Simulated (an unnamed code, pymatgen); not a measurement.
## Fe3Pb: diffraction from a script

Aim: the powder lines of Fe3Pb, from the structure by a short script. The structure is made up (other elements in a known structure type) and was relaxed with DFT (PBEsol) in that symmetry; it need not be stable.

Library: pymatgen 2026.9.24; kinematic powder X-ray diffraction, neutral independent atoms without anomalous dispersion, Lorentz-polarisation factor of an unpolarised beam without monochromator. For the neutron runs: kinematic powder neutron diffraction, constant wavelength, bound coherent scattering lengths of natural elements, Lorentz factor 1/(sin² θ cos θ), nuclear scattering alone.

## Run 1: Cu Kα (mean) X-rays, λ = 1.54184 Å

Contents of sample.cif:

```cif
data_sample
_cell_length_a 6.02827
_cell_length_b 6.02827
_cell_length_c 6.02827
_cell_angle_alpha 90.0000
_cell_angle_beta 90.0000
_cell_angle_gamma 90.0000
_space_group_name_H-M_alt 'P 1'
_space_group_IT_number 1
loop_
_space_group_symop_operation_xyz
  'x,y,z'
loop_
_atom_site_label
_atom_site_type_symbol
_atom_site_fract_x
_atom_site_fract_y
_atom_site_fract_z
_atom_site_occupancy
  Pb1 Pb 0.000000 0.000000 0.000000 1
  Pb2 Pb 0.000000 0.500000 0.500000 1
  Pb3 Pb 0.500000 0.000000 0.500000 1
  Pb4 Pb 0.500000 0.500000 0.000000 1
  Fe1 Fe 0.250000 0.250000 0.750000 1
  Fe2 Fe 0.250000 0.750000 0.750000 1
  Fe3 Fe 0.500000 0.000000 0.000000 1
  Fe4 Fe 0.250000 0.750000 0.250000 1
  Fe5 Fe 0.250000 0.250000 0.250000 1
  Fe6 Fe 0.500000 0.500000 0.500000 1
  Fe7 Fe 0.750000 0.250000 0.250000 1
  Fe8 Fe 0.750000 0.750000 0.250000 1
  Fe9 Fe 0.000000 0.000000 0.500000 1
  Fe10 Fe 0.750000 0.750000 0.750000 1
  Fe11 Fe 0.750000 0.250000 0.750000 1
  Fe12 Fe 0.000000 0.500000 0.000000 1
```

run.py:

```python
from pymatgen.analysis.diffraction.xrd import XRDCalculator
from pymatgen.core import Structure

s = Structure.from_file("sample.cif")
print(s.composition.formula, "|", len(s), "sites | density %.3f g/cm^3" % s.density)
calc = XRDCalculator(wavelength="CuKa", debye_waller_factors={"Pb": 0.4, "Fe": 0.42})
pat = calc.get_pattern(s, two_theta_range=(10, 150))
print("2theta      d       I   hkl x multiplicity")
for tt, d, i, hkls in zip(pat.x, pat.d_hkls, pat.y, pat.hkls):
    if i >= 0.1:
        print("%7.3f %7.4f %7.2f  " % (tt, d, i) + " ".join("(" + " ".join(map(str, h["hkl"])) + ")x%d" % h["multiplicity"] for h in hkls))
```

```console
$ python run.py
```

```text
Fe12 Pb4 | 16 sites | density 11.362 g/cm^3
2theta      d       I   hkl x multiplicity
 25.595  3.4804   36.64  (1 1 1)x8
 29.638  3.0141   19.25  (2 0 0)x6
 42.411  2.1313  100.00  (2 2 0)x12
 50.193  1.8176   18.77  (3 1 1)x24
 52.591  1.7402    5.46  (2 2 2)x8
 61.532  1.5071   15.38  (4 0 0)x6
 67.757  1.3830    7.80  (3 3 1)x24
 69.768  1.3480    7.18  (4 2 0)x24
 77.585  1.2305   29.71  (4 2 2)x24
 83.289  1.1601    6.10  (3 3 3)x8 (5 1 1)x24
 92.675  1.0657    9.64  (4 4 0)x12
 98.326  1.0190    7.03  (5 3 1)x48
100.225  1.0047    4.33  (6 0 0)x6 (4 4 2)x24
107.960  0.9532   16.19  (6 2 0)x24
113.984  0.9193    3.42  (5 3 3)x24
116.052  0.9088    3.46  (6 2 2)x24
124.751  0.8701    5.74  (4 4 4)x8
131.924  0.8441    8.41  (5 5 1)x24 (7 1 1)x24
134.495  0.8360    4.41  (6 4 0)x24
146.272  0.8056   50.99  (6 4 2)x48
```

It took 1.4 s on 4 threads of Intel(R) Xeon(R) CPU @ 2.60GHz (Ice Lake), on a shared host, peak memory 0.16 GiB.

20 lines are printed; the strongest is 220 at 42.41° (d = 2.131 Å).

## Run 2: neutrons of λ = 1.594 Å

POSCAR:

```
sample
1.0
    6.0282728600     0.0000000000     0.0000000000
    0.0000000000     6.0282728600     0.0000000000
    0.0000000000     0.0000000000     6.0282728600
Pb Fe
4 12
Direct
0.00000000 0.00000000 0.00000000
0.00000000 0.50000000 0.50000000
0.50000000 0.00000000 0.50000000
0.50000000 0.50000000 0.00000000
0.25000000 0.25000000 0.75000000
0.25000000 0.75000000 0.75000000
0.50000000 0.00000000 0.00000000
0.25000000 0.75000000 0.25000000
0.25000000 0.25000000 0.25000000
0.50000000 0.50000000 0.50000000
0.75000000 0.25000000 0.25000000
0.75000000 0.75000000 0.25000000
0.00000000 0.00000000 0.50000000
0.75000000 0.75000000 0.75000000
0.75000000 0.25000000 0.75000000
0.00000000 0.50000000 0.00000000
```

Contents of run.py:

```python
from pymatgen.analysis.diffraction.neutron import NDCalculator
from pymatgen.core import Structure

s = Structure.from_file("POSCAR")
print(s.composition.formula, "|", len(s), "sites | density %.3f g/cm^3" % s.density)
calc = NDCalculator(wavelength=1.594)
pat = calc.get_pattern(s, two_theta_range=(0, 150))
rows = sorted(zip(pat.y, pat.x, pat.d_hkls, pat.hkls), key=lambda r: -r[0])[:25]
print("the strongest lines\n     I   2theta       d  hkl")
for i, tt, d, hkls in rows:
    print("%6.1f %8.3f %7.4f  " % (i, tt, d) + " ".join("(" + " ".join(map(str, h["hkl"])) + ")x%d" % h["multiplicity"] for h in hkls))
```

```console
$ python run.py
```

```text
Fe12 Pb4 | 16 sites | density 11.362 g/cm^3
the strongest lines
     I   2theta       d  hkl
 100.0   43.919  2.1313  (2 2 0)x12
  81.2   80.736  1.2305  (4 2 2)x24
  67.6  113.476  0.9532  (6 2 0)x24
  34.9   96.817  1.0657  (4 4 0)x12
  27.3   63.854  1.5071  (4 0 0)x6
  25.7  132.691  0.8701  (4 4 4)x8
```

It took 1.5 s on 4 threads of Intel(R) Xeon(R) CPU @ 2.60GHz (Ice Lake), on a shared host, peak memory 0.16 GiB.

6 lines are printed; the strongest is 220 at 43.92° (d = 2.131 Å).

**Reading.** The cell of run 1 is cubic, Fm-3m. All indices obey h, k, l all odd or all even, so the lattice is face-centred (F). The space group sets no further condition on zones or rows. Absences alone leave F23, Fm-3, F432, F-43m and Fm-3m; intensities must choose among them.

[Logs are printed without paths, hosts, clocks, repeated set-up lines and the standing remarks that a program may print on its own settings, such as how far it seeks lower states.]

[A formula made up here can match a known compound.]
